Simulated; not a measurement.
# V2CF2 monolayer: heat capacity C_V against temperature, fitted and tested on a withheld row

System: V2CF2 monolayer, 1 C, 2 V and 2 F in the cell. Cell as run: a = 2.986, b = 2.986, c = 33.200 Å, angles 90.0, 90.0, 120.0°, 5 atoms. From the study “Lattice dynamics of V2CF2 monolayer”.

Method: DFT PBE, scalar-relativistic, plane waves, PAW. Settings shared by all rows: cutoff 420 eV, 20×20×1 k-mesh, 4×4×1 q-mesh, Methfessel-Paxton occupations, smearing width 0.15 eV. This run has no spin polarisation, although V can carry a moment. Values taken over the cell's volume include its vacuum. The program's warnings: eigensolver not converged and symmetry narrowed by fft grid. The phonon runs are without spin polarisation, although V often carries a moment. In a sheet or slab the interpolated bending branch near Γ is rough, since the rotational sum rule isn't imposed. A phonon run warned that its eigensolver left some bands unconverged in a pass. The starting cell was built on a prototype and not taken from a measurement. These are harmonic frequencies at zero temperature: anharmonic shifts, linewidths and thermal expansion are left out.

Harmonic thermodynamic functions per atom, from the density of states. Interpolated from a 4×4×1 q mesh.

The table, with one value held back:

```
temperature (K)  heat capacity C_V (J/mol-atom/K)
              0                              0.00
            100                              8.41
            200                             15.97
            300                             19.56
            400                             21.46
            500                             22.54
            600                                 ?
            700                             23.63
            800                             23.92
            900                             24.12
           1000                             24.27
```

What heat capacity C_V should the row at temperature = 600 K hold? Fit a suitable law to the other rows.

**Law.** At high temperature the harmonic heat capacity approaches 3R as C_V = 3R (1 − Θ²/20T² + b/T⁴), a parabola in 1/T², with Θ the second-moment Debye temperature. Only rows above 0.85 × 3R are used. In symbols, C_V = c0 + c1 w + c2 w², w = 10⁴/T², with heat capacity C_V in J/mol-atom/K.

**Fit.** Least squares on 6 rows gives c0 = 24.9189, c1 = -66.866 and c2 = 184.42.

```
temperature (K)         w  computed     fit  computed − fit
            400    0.0625     21.46  21.460           0.000
            500      0.04     22.54  22.539           0.001
            700  0.020408     23.63  23.631          -0.001
            800  0.015625     23.92  23.919           0.001
            900  0.012346     24.12  24.122          -0.002
           1000      0.01     24.27  24.269           0.001
```

The intercept, 24.92, stands against 3R = 24.94 J/(mol K). From the linear term, Θ = √(−20 × 10⁴ c1 / c0) = 733 K.

**Prediction.** At temperature = 600 K, w = 0.027778, so the law predicts 23.204 J/mol-atom/K. The computed value is 23.20 J/mol-atom/K, within one unit of its last digit of the prediction. The row lies between fitted rows, so this is an interpolation. The miss is of the size of the rounding of the printed values.

Run time: 14 min on 8 threads of Arm Neoverse V2, shared host (DFPT phonons, PBE, V2CF2, 5 atoms, k-mesh 20×20×1, cutoff 420 eV, q-mesh 4×4×1).

[Logs are printed without paths, hosts, clocks, repeated set-up lines and the standing remarks that a program may print on its own settings, such as how far it seeks lower states.]

[Hosts, paths, dates, database ids (printed as entryN), source tags and the programs' standing remarks are cut or masked in the printed files.]
